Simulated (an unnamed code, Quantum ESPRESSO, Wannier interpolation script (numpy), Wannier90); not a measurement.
# free-standing triangular Os monolayer, spacing 2.603 A in the unnamed code and in Quantum ESPRESSO with Wannier90, part 2 of 2

The same cell of free-standing triangular Os monolayer, spacing 2.603 A goes through two programs. Which numbers are robust?

unnamed code, and Quantum ESPRESSO with Wannier90; PBE, plane waves, spinors with spin–orbit coupling; Wannier interpolation.

So far. Step 4 (Berry-phase sums): On the meshes from coarse to fine the spin Hall component z:xy at 100 K reads 0.708, 0.763 and 0.765 (hbar/e) e²/h. The last step changes it by under 1 %, so at the Fermi energy the sum has settled for this model. Step 5 (The state with spin–orbit coupling, Quantum ESPRESSO): The run ends ferromagnetic, in the typed pattern.

### Step 7. Overlaps, projections and spin matrices

Level of this step: PBE plane-wave DFT on spinors with spin-orbit coupling, PseudoDojo norm-conserving fully relativistic potentials; Wannier functions (Quantum ESPRESSO).

Overlaps between neighbouring points give spreads and the position operator; the spin matrices serve the spin current.

Contents of pw2wan.in:

```
&inputpp
  outdir = './tmp', prefix = 'w', seedname = 'w'
  write_mmn = .true., write_amn = .true., write_spn = .true., spn_formatted = .true.
/
```

Launch:

```console
$ OMP_NUM_THREADS=1 mpirun -n 2 pw2wannier90.x -in pw2wan.in > pw2wannier90.out
```

Output:

```text
[excerpt: banner, timings and solver notes left out]
[banner, memory and clock lines left out]
     Reading nscf_save data
     ./tmp/w.save/
     IMPORTANT: XC functional enforced from input :
     Exchange-correlation= PBE
                           (   1   4   3   4   0   0   0)
     Any further DFT definition will be discarded
     Please, verify this is what you really want
     Reading collected, re-writing distributed wavefunctions
      Spin CASE ( non-collinear )
  Wannier mode is: standalone
  -----------------
  *** Reading nnkp
  -----------------
[...]
0.000000    0.000000    2.689205  1  1  1    1.000000
[... cut ...]
  *** Compute  A projections
  Number of local k points =       36
  AMN calculated
  ---------------
  *** Compute  M
  ---------------
  Number of local k points =       36
  MMN calculated
  ------------------
  *** Compute  Spin
  ------------------
  Number of local k points =       36
  SPIN calculated
  *** Orbital terms are not computed
  *** SHC terms are not computed
  ----------------
  *** Write bands
  ----------------
  *** Plot info is not printed
  *** Parity info is not printed
  ------------
  *** Stop pp
  ------------
     Internal routines:
     Internal routines:
```

### Step 8. Wannier90

The subspace is chosen for smoothness across the zone with the frozen states kept; with no localisation steps the functions are the projections of the trial orbitals on that subspace.

Contents of w.win:

```
num_wann = 18
num_bands = 81
exclude_bands = 1-8
dis_win_max = 32.37
dis_froz_max = 2.42
dis_num_iter = 100
dis_conv_tol = 1e-7
dis_mix_ratio = 0.8
num_iter = 0
conv_tol = 1e-6
conv_window = 4
num_print_cycles = 50
guiding_centres = true
spinors = true
spn_formatted = true
write_u_matrices = true
begin projections
f=0.000000,0.000000,0.500000:s;p;d
end projections
begin unit_cell_cart
ang
 2.60300000 0.00000000 0.00000000
 -1.30150000 2.25426400 0.00000000
 0.00000000 0.00000000 14.00000000
end unit_cell_cart
begin atoms_frac
Os 0.00000000 0.00000000 0.50000000
end atoms_frac
mp_grid = 6 6 1
begin kpoints
 0.0000000000 0.0000000000 0.0000000000
 0.0000000000 0.1666666667 0.0000000000
 0.0000000000 0.3333333333 0.0000000000
 ... (the rest of the uniform mesh)
end kpoints
```

Launch:

```console
$ OMP_NUM_THREADS=1 mpirun -n 2 wannier90.x w > wannier90.out
```

Output:

```text
[excerpt: banners, tables of k-points and intermediate centres left out]
                                    SYSTEM
                                    ------
                              Lattice Vectors (Ang)
                    a_1     2.603000   0.000000   0.000000
                    a_2    -1.301500   2.254264   0.000000
                    a_3     0.000000   0.000000  14.000000
                   Unit Cell Volume:      82.14989  (Ang^3)
                        Reciprocal-Space Vectors (Ang^-1)
                    b_1     2.413825   1.393622  -0.000000
[...]
 All done: wannier90 exiting
```

Wannier90's subspace iteration was stopped at its cap, which is common practice; the check of the interpolation is the first test of the model.

This step gave:

```yaml
gauge_invariant_spread: 17.27 Å²
diagonal_spread: 8.80e-4 Å²
off_diagonal_spread: 11.38 Å²
total_spread: 28.65 Å²
```

Interpolated by postw90 (geninterp) along a path through the zone, the model misses the run's bands near the Fermi energy by 29 meV r.m.s. (128 meV at most).

### Step 9. Berry-phase sums

The same sums are made on Wannier90's model.

A script takes Wannier90's subspace and gauge as they are, with no iterations of its own, and reads the exact spin matrices. Pairs of states closer than 0.02 eV are damped in the spin and orbital sums (the key broadening serves the optics alone). Meshes are rounded to multiples of the Wannier mesh, and the results are averaged over the point group, which imposes its zeros and equalities. The cell holds 14.0 Å along the normal, vacuum included. Logs give S/cm of that cell; tables and results give the sheet's conductance, and components with a current or field along the normal have no meaning. The axis is that of the majority spin, which the programs print as a positive magnetization.

Contents of berry.in:

```
seed = w
model = wannier90
reduce_mesh = true
fermi_energy = -0.57612
temperature = 100
threads = 2
electrons = 8
moments = 0.000 -0.000 0.529
meshes = 72 72 1  156 156 1  234 234 1
outer_window = -8.53 32.37
frozen_window = -8.53 2.42
broadening = 0.2
plane = -0.5 -0.5 -0.0  1 0 0  0 1 0
plane_points = 61
node_window = 0.2
node_mesh = 14
```

Launch:

```console
$ python berry.py berry.in
```

Output:

```text
Wannier interpolation of Berry-phase quantities

 bands 81, functions 18, k-points 36 (6 6 1), neighbours 8
 states in the outer window: 56 to 79; frozen: 10 to 14
 subspace: Omega_I = 17.2712 A^2 [...]; least singular value of the projections 6.45e-02; [...]; share on the trial orbitals 0.9885
 total spread 28.6505 A^2
   n      centre (A)                     spread (A^2)
   1    0.0000    0.0000    7.0000     2.0582
   2    0.0000    0.0000    7.0000     2.0787
   3    0.0000    0.0000    7.0000     2.3056
   4    0.0000    0.0000    7.0000     2.3550
   5    0.0000    0.0000    7.0000     2.5100
   6    0.0000    0.0000    7.0000     2.5320
[...]
sums are averaged over 24 operations of the point group (12 with time reversal)
 Fermi level of the model for 8 electrons at 100 K: -0.4904 eV (+86 meV from the typed one)
 model ready after 1 s

 anomalous Hall conductivity at the Fermi level (S/cm)
   mesh            T = 0: yz          zx          xy    |  T: yz          zx          xy       seconds   points summed
   72   72    1          0.0         0.0       -18.3  |         0.0         0.0        -5.6       1.2      5184
  156  156    1          0.0         0.0        14.4  |         0.0         0.0        26.5       0.6      2520
  234  234    1          0.0         0.0        40.1  |         0.0         0.0        34.3       1.3      5292
 mesh 72 72 1: spin Hall z:xy x:yz y:zx     190.6       5.2      39.9; orbital    1364.7    -139.4     554.2; Nernst   0.000   0.000   0.640
 mesh 156 156 1: spin Hall z:xy x:yz y:zx     203.6       4.9      44.1; orbital    1370.5    -139.6     567.7; Nernst   0.000   0.000   0.443
 mesh 234 234 1: spin Hall z:xy x:yz y:zx     208.1       4.5      45.6; orbital    1365.4    -139.5     541.8; Nernst   0.000   0.000   0.622
 largest part removed by the averaging on the shifted mesh 72 72 1 (noise of model and mesh): ahc 0, shc 3, ohc 6

 at the Fermi level, T = 100 K: states below 8.000, density of states 1.357 /eV a cell
 anomalous Nernst conductivity yz zx xy (A/(m K)):     0.000     0.000     0.622
 plasma energies xx yy zz (eV):    5.741    5.741    0.000
 spin moment of the model (muB):    0.000    0.000    0.655
 orbital moment about the atoms (muB):   0.0000   0.0000   0.0393
 spin Hall conductivity ((hbar/e) S/cm); rows current, columns field
   x         0.0        0.0        0.0
             0.0        0.0        4.5
             0.0      -45.6        0.0
   y         0.0        0.0       -4.5
             0.0        0.0        0.0
            45.6        0.0        0.0
   z         0.0      208.1        0.0
          -208.1        0.0        0.0
             0.0        0.0        0.0
 orbital (atom-centred) Hall conductivity ((hbar/e) S/cm); rows current, columns field
   x         0.0        0.0        0.0
             0.0        0.0     -139.5
             0.0     -541.8        0.0
   y         0.0        0.0      139.5
             0.0        0.0        0.0
           541.8        0.0        0.0
   z         0.0     1365.4        0.0
         -1365.4        0.0        0.0
             0.0        0.0        0.0
[...]
curvature map on 61 x 61 points: largest |Omega| x y z (A^2)        0.0        0.0       50.0

 touching points of neighbouring bands within 0.2 eV: 2 found (0 s; the search isn't exhaustive)
    k (fractional)              lower band  E-EF (eV)  Chern number
  -0.0523  -0.3437   0.0000        6      -0.180 line or unresolved
  -0.3437  -0.0523   0.0000        6      -0.180 line or unresolved

 done after 5 s
```

It took 5.2 s on 2 threads; peak memory 0.2 GiB.

Counting electrons on the dense mesh moves the Fermi energy by +86 meV from the typed one; the mesh and smearing of the self-consistent run and the miss of the model all enter. All sums of the script use the moved value.

The model follows the run's bands within 1.5 eV of the Fermi energy to 29 meV r.m.s. and 128 meV at worst, inside the 50 and 400 meV that were set as limits.

On the meshes from coarse to fine the Hall conductance at 100 K reads -0.020, 0.096 and 0.124 e²/h. The last step changes it by about 23 %, so the sum is not converged.

On the meshes from coarse to fine the spin Hall component z:xy at 100 K reads 0.689, 0.736 and 0.752 (hbar/e) e²/h. The last step changes it by about 2 %, so at the Fermi energy the sum has settled for this model.

### Step 10. The two chains compared

Potentials: norm-conserving in the unnamed code, norm-conserving in Quantum ESPRESSO (the same PseudoDojo files). Cutoffs 810 and 857.2 eV, self-consistent meshes 9×9×1 and 9×9×1, smearing 0.05 and 0.05 eV.

```
                                              quantity  unnamed  Quantum ESPRESSO
                          Hall conductivity, xy (e²/h)    0.285             0.124
                spin Hall conductivity ((hbar/e) e²/h)    0.765             0.752
miss along the path near the Fermi energy, r.m.s. (eV)  0.02351            0.0287
```

The runs together. Table of anomalous Hall conductivity by shift of the Fermi energy, zero at the neutral filling:

```
shift of the Fermi energy (eV)  unnamed (e²/h)  Quantum ESPRESSO (e²/h)
                         -1.50         -0.687                   -0.647
                         -1.35          -1.11                    -1.13
                         -1.20          -1.58                    -1.65
                         -1.05          -1.67                    -1.77
                         -0.95          -1.62                    -1.20
                         -0.80         -0.233                   -0.029
                         -0.65           1.39                     1.47
                         -0.50           2.11                     2.08
                         -0.35           2.07                     1.94
                         -0.20           2.59                     2.67
                         -0.05           0.89                    0.671
                          0.00          0.285                    0.124
                          0.05         -0.046                   -0.211
                          0.20         -0.642                   -0.742
                          0.35         -0.504                   -0.733
                          0.50           -0.7                    -0.73
                          0.65          -1.03                   -0.784
                          0.80          -1.10                   -0.507
                          0.95           1.06                      1.1
                          1.05         -0.521                    -1.01
                          1.20          -1.77                    -1.76
                          1.35          -1.32                    -1.21
                          1.50         -0.966                   -0.942
```

### Step 11. Outcome

| Item | Value |
| --- | --- |
| Hall conductivity, xy, the unnamed code | 0.285 e²/h |
| Hall conductivity, xy, Quantum ESPRESSO | 0.124 e²/h |
| spin Hall conductivity, the unnamed code | 0.765 (hbar/e) e²/h |
| spin Hall conductivity, Quantum ESPRESSO | 0.752 (hbar/e) e²/h |

In words: The Hall conductivities, 0.285 and 0.124, differ by 56 % of the larger, more than the last mesh step of either sum. The cause can lie in the models or in the self-consistent states themselves; these runs don't tell which. The spin Hall conductivities, 0.765 and 0.752, differ by 1.7 % of the larger. In doubt for the unnamed code: the Hall value (on a common mesh the model from a second program gives 0.124 against 0.285 for one component). A shift of the Fermi energy by ±0.1 eV moves the largest component of the unnamed-code model between -0.351 and 1.66 e²/h, so doping, disorder or another functional can change it much. The curve is so steep there that the model's miss of 24 meV alone stands for about 0.22 e²/h. In doubt for Quantum ESPRESSO: the Hall value (not converged in the mesh). Over the scan the two curves (xy) lie furthest apart at a shift of 0.85 eV (0.224 against 1.02), which is 30 % of the larger curve's peak. Both models are summed by one script on like meshes, so this tests the states and the Wannier functions, not the sum. The spin operators differ too: projected for the unnamed code, exact for Quantum ESPRESSO. The self-consistent runs give net moments of 0.72 and 0.69 μB a cell. In the results only the spin Hall component with the spin along the moments is given; where spin–orbit splittings are small, it also hangs on the damping of close pairs (0.02 eV here). Only the intrinsic part is computed; wherever there are carriers, scattering adds side-jump and skew parts of either sign. The typed magnetic state was kept; it was not shown to be the lowest, and a real sample may order otherwise. The atoms were not relaxed.

[Logs and program files are shortened in this print: banners, set-up blocks, solver, clock and traceback lines can be left out without a mark of their own.]

[Logs are printed without paths, hosts, clocks, repeated set-up lines and the standing remarks that a program may print on its own settings, such as how far it seeks lower states.]

[Hosts, paths, dates, database ids (printed as entryN), source tags and the programs' standing remarks are cut or masked in the printed files.]

[Where a cell is said to come from a database of computed structures, the database is the Materials Project.]

[Lattice constants of own cells that a recipe calls measured were typed without a cited source.]

[This study's Quantum ESPRESSO runs used version 7.5.]
